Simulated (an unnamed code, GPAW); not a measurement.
## The basis that the transmission of a Pb chain with an N atom on top of one atom needs

The cell holds 12 atoms: 11 Pb and 1 N. Cell: a = 9.000 Å, b = 9.000 Å, c = 31.900 Å, α = 90.0°, β = 90.0°, γ = 90.0°. Regions: left lead, 5 atoms (5 Pb); channel, 2 atoms (1 Pb and 1 N); right lead, 5 atoms (5 Pb). Vacuum lies along a and b. The structure is stacked along c, and the current runs across the ab planes.

```xyz
12
Lattice="9.0000 0.0000 0.0000 0.0000 9.0000 0.0000 0.0000 0.0000 31.9000" Properties=species:S:1:pos:R:3
Pb    4.5000    4.5000    1.4500
Pb    4.5000    4.5000    4.3500
Pb    4.5000    4.5000    7.2500
Pb    4.5000    4.5000   10.1500
Pb    4.5000    4.5000   13.0500
Pb    4.5000    4.5000   15.9500
N     6.4461    4.5000   15.9500
Pb    4.5000    4.5000   18.8500
Pb    4.5000    4.5000   21.7500
Pb    4.5000    4.5000   24.6500
Pb    4.5000    4.5000   27.5500
Pb    4.5000    4.5000   30.4500
```

```
method                                             : GPAW LCAO, PAW setups; Landauer transmission from Green's functions with principal layers (ASE), zero bias (and 1 further level or step)
program                                            : GPAW 26.7.0
settings of one run                                : DZP basis, PBE, grid spacing 0.18 Å, smearing width 0.1 eV, energies (-3, 3, 0.075) eV, broadening 0.0001 eV, 1×1×3 SCF mesh, 13 k-points along the leads, period 8.7 Å, temperature 500 K, bias (0.1, 0.2, 0.5, 1, 1.5, 2) V
cost                                               : 7 runs, 5.2 min in all on 2 threads of Arm Neoverse V2, shared host (the runs of this entry)
notes                                              : The geometry was built from estimated bond lengths and not relaxed, so the numbers describe this model structure. The run had no spin polarisation, so a magnetic state, which chains and small molecules with open shells often have, wasn’t tested. Spin-orbit coupling is left out, which matters for the heavy atoms here. The currents use the zero-bias T(E) throughout, which holds only while the bias is small against the distance to the nearest feature.
conductance                                        : 1.46 G₀
transmission at the Fermi level, mean of the spins : 1.46
thermopower                                        : 3.73 μV/K
```

In the dzp basis the junction conducts 1.46 G₀ at 500 K, with T = 1.46 a spin at the Fermi level; the sz basis reaches that conductance within 10 %. At the Fermi level the three most open eigenchannels pass 0.95, 0.42 and 0.093.

[Logs are printed without paths, hosts, clocks, repeated set-up lines and the standing remarks that a program may print on its own settings, such as how far it seeks lower states.]

[Hosts, paths, dates, database ids (printed as entryN), source tags and the programs' standing remarks are cut or masked in the printed files.]
